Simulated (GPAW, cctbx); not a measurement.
## BAs under hydrostatic strain (PBE): the 111 structure factor

Question: how do the X-ray and electron structure factors of 111 follow the lattice constant, and does the bonding part keep its size?

BAs (F-43m, 8 atoms in the cube) is run at 7 fixed lattice constants; settings at the smallest: PBE, 600 eV, 8×8×8 k-points, Fermi–Dirac width 0.02 eV. All densities: GPAW, PBE, all-electron density rebuilt from PAW, static atoms, no spin–orbit coupling; “free” means superposed spherical PBE atoms. F and V are absolute values.

```csv
a (Å),d (Å),F free (e),F crystal (e),ΔF (e),V free (V),V crystal (V),Δρ at the bond midpoint (e/Å³)
4.6272,2.6715,107.62,108.16,+0.53,8.725,8.470,+0.22
4.6995,2.7133,108.11,108.62,+0.51,8.432,8.192,+0.22
4.7622,2.7495,108.51,109.01,+0.49,8.189,7.961,+0.21
4.8827,2.8190,109.27,109.73,+0.46,7.745,7.540,+0.20
4.9453,2.8552,109.66,110.09,+0.44,7.527,7.333,+0.19
5.0128,2.8941,110.06,110.48,+0.41,7.301,7.119,+0.18
```

**Problem.** Fit |V(111)| of the crystal against a and predict it at a = 4.8200 Å.

Take x = a − 4.8. Least squares by hand for |V| = A + B·x, n = 6: Σx = 0.12970, Σy = 46.6150, Σx² = 0.114624, Σxy = 0.6161. B = (nΣxy − ΣxΣy)/(nΣx² − (Σx)²) = -3.5014, A = (Σy − BΣx)/n = 7.8449. Residuals: +0.020, -0.005, -0.016, -0.015, -0.003, +0.019 V.

At x = 0.0200 the line gives 7.775 V.

A parabola through the same points has an x² coefficient of +1.0584 (r.m.s. residual 0.000, against 0.015 for the line) and gives 7.755 V.

The withheld run gives 7.755 V: the line misses by +0.020 and the parabola by 0.000 V, on a range of 1.351 V across the series. Its full row: a (Å) 4.8200, d (Å) 2.7828, F free (e) 108.88, F crystal (e) 109.36, ΔF (e) +0.47, V free (V) 7.972, V crystal (V) 7.755, Δρ at the bond midpoint (e/Å³) +0.20.

|V| falls by 0.169 V, or 2.2 %, for each per cent of expansion. The bonding part ΔF goes from +0.53 e at the smallest cell to +0.41 e at the largest, so it shrinks as the cell expands. In V it is worth -2.9 to -2.5 %.

Measured cost of this study's runs, whether or not they are used above (BAs), on shared hosts:

| program | run | level | atoms | k-mesh | cutoff | hardware | runs | wall time |
| --- | --- | --- | --- | --- | --- | --- | --- | --- |
| GPAW | SCF and density | PBE | 2 | 8×8×8 | 600 eV | 4 MPI ranks of Arm Neoverse N1 | 7 | 6.8 to 12 s each |
| cctbx | structure factors | – | – | – | – | 1 thread of Arm Neoverse N1 | 7 | 0.43 to 0.85 s each |

Each time is that of one step. Some steps read the files of earlier runs, which need not all be listed here.

[Logs are printed without paths, hosts, clocks, repeated set-up lines and the standing remarks that a program may print on its own settings, such as how far it seeks lower states.]
